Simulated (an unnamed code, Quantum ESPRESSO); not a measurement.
## CsPbCl3 (Pm-3m): Raman and infrared activity

Wanted: vibrational spectra of CsPbCl3 (Pm-3m) from linear and non-linear response.

Method: DFT LDA, scalar-relativistic, plane waves, PseudoDojo norm-conserving pseudopotentials, in Quantum ESPRESSO 8.0 development, patched.

## 1. Starting point

Symmetry: Pm-3m, No. 221, cubic system. The conventional cell has a = 5.605 Å, b = 5.605 Å, c = 5.605 Å, α = 90.00°, β = 90.00°, γ = 90.00°. Cs has 12 Cl at 3.96 Å nearest. Nearest to Pb lie 6 Cl at 2.80 Å. Nearest to Cl lie 2 Pb at 2.80 Å and 4 Cs at 3.96 Å. Farther neighbours and most contacts between anions are not listed.

## 2. A probe with smearing

Before anything dear is run, a loose run with smearing shows whether this is a metal and how far the cell is from rest.

The input, probe.in:

```
 &control
    calculation='scf',
    prefix='x',
    outdir='./tmp',
    pseudo_dir='./pseudo',
    tprnfor=.true.,
    tstress=.true.,
    verbosity='high',
 /
 &system
    ibrav=0,
    nat=5,
    ntyp=3,
    ecutwfc=56.0,
    occupations='smearing',
    smearing='gaussian',
    degauss=0.01,
 /
 &electrons
    conv_thr=1.0d-07,
    mixing_beta=0.7,
    electron_maxstep=100,
 /
ATOMIC_SPECIES
 Cs    132.9055  Cs.upf
 Pb    207.2000  Pb.upf
 Cl     35.4500  Cl.upf
CELL_PARAMETERS angstrom
     5.605000000    0.000000000    0.000000000
     0.000000000    5.605000000    0.000000000
     0.000000000    0.000000000    5.605000000
ATOMIC_POSITIONS crystal
 Cs     0.000000000   0.000000000   0.000000000
 Pb     0.500000000   0.500000000   0.500000000
 Cl     0.500000000   0.500000000   0.000000000
 Cl     0.000000000   0.500000000   0.500000000
 Cl     0.500000000   0.000000000   0.500000000
K_POINTS automatic
 4 4 4 0 0 0
```

Command:

```sh
$ OMP_NUM_THREADS=1 mpirun -n 4 pw.x -nk 4 -in probe.in > probe.out
```

Output:

```text
[banners, grids, parts of the stress and lines that vanish by symmetry left out]
Program PWSCF v.8.0dev
     Message from routine setup:
     using ibrav=0 with symmetry is DISCOURAGED, use correct ibrav instead
[...]
kinetic-energy cutoff     =      56.0000  Ry
     charge density cutoff     =     224.0000  Ry
     scf convergence threshold =      1.0E-07
[...]
Exchange-correlation= SLA-PW-NOGX-NOGC
                           (   1   4   0   0   0   0   0)
[...]
48 Sym. Ops., with inversion, found
[...]
(     0          1          0      )
                  (     0          0          1      )
[...]
(  0.0000000  1.0000000  0.0000000 )
                  (  0.0000000  0.0000000  1.0000000 )
[...]
(     0         -1          0      )
                  (     0          0          1      )
[...]
( -1.0000000  0.0000000  0.0000000 )
                  (  0.0000000  1.0000000  0.0000000 )
[...]
number of k points=    10  Gaussian smearing, width (Ry)=  0.0100
[...]
End of self-consistent calculation
[...]
the Fermi energy is     4.7482 ev
!    total energy              =    -286.33486447 Ry
[...]
convergence has been achieved in   7 iterations
[...]
atom    1 type  1   force =     0.00000000    0.00000000    0.00000000
     atom    2 type  2   force =     0.00000000    0.00000000    0.00000000
     atom    3 type  3   force =     0.00000000    0.00000000    0.00000000
     atom    4 type  3   force =     0.00000000    0.00000000    0.00000000
     atom    5 type  3   force =     0.00000000    0.00000000    0.00000000
[...]
Total force =     0.000000     Total SCF correction =     0.000000
[...]
total   stress  (Ry/bohr**3)                   (kbar)     P=      -11.21
[...]
XML data file, charge density, pseudopotentials, collected wavefunctions

   JOB DONE.
```

Run time: 6 s. Hardware: 4 MPI ranks of AMD EPYC 9R45, shared host; 22 s of CPU time.

Numbers from this step:

* volume per atom: 35.22 Å³
* pressure: -1.121 GPa
* gap on the k-mesh: 1.738 eV

A gap of 1.7 eV opens on this mesh, so the crystal is taken as an insulator; the start stands at -1.1 GPa.

## 3. Relaxing the cell and atoms

The relaxation runs at a cutoff a fifth above that of the response, since stress converges more slowly with the basis than frequencies do. Forces and stress are brought to rest with tight thresholds.

relax.in, as its differences from probe.in of step 2:

```diff
@@ -1,3 +1,3 @@
  &control
-    calculation='scf',
+    calculation='vc-relax',
     prefix='x',
@@ -7,3 +7,5 @@
     tstress=.true.,
-    verbosity='high',
+    forc_conv_thr=2.0d-05,
+    etot_conv_thr=1.0d-07,
+    nstep=40,
  /
@@ -13,11 +15,15 @@
     ntyp=3,
-    ecutwfc=56.0,
-    occupations='smearing',
-    smearing='gaussian',
-    degauss=0.01,
+    ecutwfc=67,
+    occupations='fixed',
+    nbnd=24,
  /
  &electrons
-    conv_thr=1.0d-07,
+    conv_thr=1.0d-11,
     mixing_beta=0.7,
     electron_maxstep=100,
+ /
+ &ions
+ /
+ &cell
+    press_conv_thr=0.2,
  /
```

Command:

```sh
$ OMP_NUM_THREADS=1 mpirun -n 4 pw.x -nk 4 -in relax.in > relax.out
```

Output:

```text
[banners, grids, parts of the stress and lines that vanish by symmetry left out]
[banner, memory and clock lines left out]
Program PWSCF v.8.0dev

[...]
kinetic-energy cutoff     =      67.0000  Ry
     charge density cutoff     =     268.0000  Ry
     scf convergence threshold =      1.0E-11
[...]
energy convergence thresh.=      1.0E-07
     force convergence thresh. =      2.0E-05
     press convergence thresh. =      2.0E-01
     Exchange-correlation= SLA-PW-NOGX-NOGC
                           (   1   4   0   0   0   0   0)
[...]
48 Sym. Ops., with inversion, found
[...]
number of k points=    10
[...]
End of self-consistent calculation
[...]
highest occupied, lowest unoccupied level (ev):     3.8483    5.5867
!    total energy              =    -286.33507705 Ry
[...]
convergence has been achieved in  10 iterations
[...]
atom    1 type  1   force =     0.00000000    0.00000000    0.00000000
     atom    2 type  2   force =     0.00000000    0.00000000    0.00000000
     atom    3 type  3   force =     0.00000000    0.00000000    0.00000000
     atom    4 type  3   force =     0.00000000    0.00000000    0.00000000
     atom    5 type  3   force =     0.00000000    0.00000000    0.00000000
     Total force =     0.000000     Total SCF correction =     0.000000
[...]
total   stress  (Ry/bohr**3)                   (kbar)     P=      -11.00
[...]
number of bfgs steps    =   0
[...]
CELL_PARAMETERS (angstrom)
[...]
ATOMIC_POSITIONS (crystal)
Cs               0.0000000000        0.0000000000        0.0000000000
Pb               0.5000000000        0.5000000000        0.5000000000
Cl               0.5000000000        0.5000000000        0.0000000000
Cl               0.0000000000        0.5000000000        0.5000000000
[...]
New effective cutoffs (rho, wfc):  268.79   67.24
[...]
End of self-consistent calculation
[...]
highest occupied, lowest unoccupied level (ev):     3.9340    5.6478
!    total energy              =    -286.33554351 Ry
[...]
convergence has been achieved in   7 iterations
[...]
atom    1 type  1   force =     0.00000000    0.00000000    0.00000000
     atom    2 type  2   force =     0.00000000    0.00000000    0.00000000
     atom    3 type  3   force =     0.00000000    0.00000000    0.00000000
     atom    4 type  3   force =     0.00000000    0.00000000    0.00000000
     atom    5 type  3   force =     0.00000000    0.00000000    0.00000000
     Total force =     0.000000     Total SCF correction =     0.000000
[...]
total   stress  (Ry/bohr**3)                   (kbar)     P=       -9.62
[...]
number of bfgs steps    =   1
[...]
WARNING: bfgs curvature condition failed, Theta= 0.918
[...]
CELL_PARAMETERS (angstrom)
[...]
ATOMIC_POSITIONS (crystal)
[...]
New effective cutoffs (rho, wfc):  270.31   67.62
[...]
End of self-consistent calculation
[...]
highest occupied, lowest unoccupied level (ev):     4.0641    5.7402
!    total energy              =    -286.33612107 Ry
[...]
convergence has been achieved in   9 iterations
[...]
atom    1 type  1   force =     0.00000000    0.00000000    0.00000000
     atom    2 type  2   force =     0.00000000    0.00000000    0.00000000
     atom    3 type  3   force =     0.00000000    0.00000000    0.00000000
[...]
total   stress  (Ry/bohr**3)                   (kbar)     P=       -4.06
[...]
number of bfgs steps    =   3
[...]
CELL_PARAMETERS (angstrom)
[...]
ATOMIC_POSITIONS (crystal)
[...]
New effective cutoffs (rho, wfc):  275.34   68.88
[...]
End of self-consistent calculation
[...]
highest occupied, lowest unoccupied level (ev):     4.5012    6.0476
!    total energy              =    -286.33693042 Ry
[...]
convergence has been achieved in   8 iterations
[...]
Total force =     0.000000     Total SCF correction =     0.000000
[...]
total   stress  (Ry/bohr**3)                   (kbar)     P=        0.22
[...]
number of bfgs steps    =   4
[...]
CELL_PARAMETERS (angstrom)
[...]
ATOMIC_POSITIONS (crystal)
[...]
New effective cutoffs (rho, wfc):  275.20   68.84
[...]
End of self-consistent calculation
[...]
highest occupied, lowest unoccupied level (ev):     4.4889    6.0390
!    total energy              =    -286.33693105 Ry
[...]
convergence has been achieved in   7 iterations
[...]
Total force =     0.000000     Total SCF correction =     0.000000
[...]
total   stress  (Ry/bohr**3)                   (kbar)     P=       -0.01
[...]
number of bfgs steps    =   5
[...]
small trust_radius: resetting bfgs history
[...]
CELL_PARAMETERS (angstrom)
[...]
ATOMIC_POSITIONS (crystal)
[...]
New effective cutoffs (rho, wfc):  275.20   68.84
[...]
End of self-consistent calculation
[...]
highest occupied, lowest unoccupied level (ev):     4.4889    6.0391
!    total energy              =    -286.33693105 Ry
[...]
convergence has been achieved in   3 iterations
[...]
atom    3 type  3   force =     0.00000000    0.00000000    0.00000000
     atom    4 type  3   force =     0.00000000    0.00000000    0.00000000
     atom    5 type  3   force =     0.00000000    0.00000000    0.00000000
     Total force =     0.000000     Total SCF correction =     0.000000
[...]
total   stress  (Ry/bohr**3)                   (kbar)     P=       -0.01
[...]
bfgs converged in   7 scf cycles and   6 bfgs steps
[...]
End of BFGS Geometry Optimization
     Final enthalpy           =    -286.3369310502 Ry
     File ./tmp/x.bfgs deleted, as requested
[...]
CELL_PARAMETERS (angstrom)
[...]
ATOMIC_POSITIONS (crystal)
[...]
Cl               0.0000000000        0.5000000000        0.5000000000
Cl               0.5000000000        0.0000000000        0.5000000000
[...]
Final scf calculation at the relaxed structure.
[...]
kinetic-energy cutoff     =      67.0000  Ry
     charge density cutoff     =     268.0000  Ry
     scf convergence threshold =      1.0E-13
[...]
press convergence thresh. =      2.0E-01
     Exchange-correlation= SLA-PW-NOGX-NOGC
                           (   1   4   0   0   0   0   0)
[...]
48 Sym. Ops., with inversion, found
[...]
number of k points=    10
[...]
End of self-consistent calculation
[...]
highest occupied, lowest unoccupied level (ev):     4.4889    6.0391
!    total energy              =    -286.33692713 Ry
[...]
convergence has been achieved in  13 iterations
[...]
atom    1 type  1   force =     0.00000000    0.00000000    0.00000000
     atom    2 type  2   force =     0.00000000    0.00000000    0.00000000
     atom    3 type  3   force =     0.00000000    0.00000000    0.00000000
     atom    4 type  3   force =     0.00000000    0.00000000    0.00000000
     atom    5 type  3   force =     0.00000000    0.00000000    0.00000000
     Total force =     0.000000     Total SCF correction =     0.000000
[...]
total   stress  (Ry/bohr**3)                   (kbar)     P=       -0.01
[...]
XML data file, charge density, pseudopotentials, collected wavefunctions
```

The job ended after 47 s (4 MPI ranks).

Step by step:

```csv
step,energy less that of the first step (eV),largest force (eV/Å),pressure (GPa),volume (Å³)
1,0.0000,0.0000,-1.10,176.09
2,-0.0063,0.0000,-0.96,175.10
3,-0.0142,0.0000,-0.75,173.63
4,-0.0221,0.0000,-0.41,171.44
5,-0.0252,0.0000,0.02,168.90
6,-0.0252,0.0000,0.00,169.03
7,-0.0252,0.0000,0.00,169.03
8,-0.0252,0.0000,0.00,169.03
```

```csv
"conventional cell, symmetrised",before,after,change
a (Å),5.605,5.529,-1.4 %
b (Å),5.605,5.529,-1.4 %
c (Å),5.605,5.529,-1.4 %
volume (Å³/atom),35.22,33.81,-4.0 %
```

The last row of the table of steps is pw.x's closing run on a basis chosen anew for the final cell, so its energy can jump.

Numbers from this step:

* volume per atom: 33.81 Å³
* pressure: -0.001 GPa
* gap on the k-mesh: 1.550 eV

The volume changes by -4.0 % from the cell with which this run began.

## 4. Self-consistent run for the response

The response is built on this ground state, so it is converged far tighter than an energy would need. With a gap, occupations are fixed, which also allows the response to an electric field.

The input, scf.in:

```
 &control
    calculation='scf',
    prefix='x',
    outdir='./tmp',
    pseudo_dir='./pseudo',
    tprnfor=.true.,
    tstress=.true.,
 /
 &system
    ibrav=0,
    nat=5,
    ntyp=3,
    ecutwfc=56.0,
    occupations='fixed',
    nbnd=24,
 /
 &electrons
    conv_thr=1.0d-12,
    mixing_beta=0.7,
    electron_maxstep=100,
 /
ATOMIC_SPECIES
 Cs    132.9055  Cs.upf
 Pb    207.2000  Pb.upf
 Cl     35.4500  Cl.upf
CELL_PARAMETERS angstrom
     5.529048810    0.000000000    0.000000000
     0.000000000    5.529048810    0.000000000
     0.000000000    0.000000000    5.529048810
ATOMIC_POSITIONS crystal
 Cs     0.000000000   0.000000000   0.000000000
 Pb     0.500000000   0.500000000   0.500000000
 Cl     0.500000000   0.500000000   0.000000000
 Cl     0.000000000   0.500000000   0.500000000
 Cl     0.500000000   0.000000000   0.500000000
K_POINTS automatic
 4 4 4 0 0 0
```

Command:

```sh
$ OMP_NUM_THREADS=1 mpirun -n 4 pw.x -nk 4 -in scf.in > scf.out
```

Output:

```text
[banners, grids, parts of the stress and lines that vanish by symmetry left out]
[banner, memory and clock lines left out]
Program PWSCF v.8.0dev

[...]
kinetic-energy cutoff     =      56.0000  Ry
     charge density cutoff     =     224.0000  Ry
     scf convergence threshold =      1.0E-12
[...]
Exchange-correlation= SLA-PW-NOGX-NOGC
                           (   1   4   0   0   0   0   0)
[...]
48 Sym. Ops., with inversion, found
[...]
number of k points=    10
[...]
End of self-consistent calculation
[...]
highest occupied, lowest unoccupied level (ev):     4.4891    6.0391
!    total energy              =    -286.33671248 Ry
[...]
convergence has been achieved in  12 iterations
[...]
atom    1 type  1   force =     0.00000000    0.00000000    0.00000000
     atom    2 type  2   force =     0.00000000    0.00000000    0.00000000
     atom    3 type  3   force =     0.00000000    0.00000000    0.00000000
     atom    4 type  3   force =     0.00000000    0.00000000    0.00000000
     atom    5 type  3   force =     0.00000000    0.00000000    0.00000000
     Total force =     0.000000     Total SCF correction =     0.000000
[...]
total   stress  (Ry/bohr**3)                   (kbar)     P=       -0.24
[...]
XML data file, charge density, pseudopotentials, collected wavefunctions
```

It took 7.1 s on 4 MPI ranks; 28 s of CPU time.

Read from the output:

- pressure: -0.02400 GPa

The cell stands at -0.024 GPa, close enough for phonons.

[end of part 1 of 3]

[Host names and launcher messages were left out of these logs when they were recorded.]

[Logs are printed without paths, hosts, clocks, repeated set-up lines and the standing remarks that a program may print on its own settings, such as how far it seeks lower states.]

[Hosts, paths, dates, database ids (printed as entryN), source tags and the programs' standing remarks are cut or masked in the printed files.]
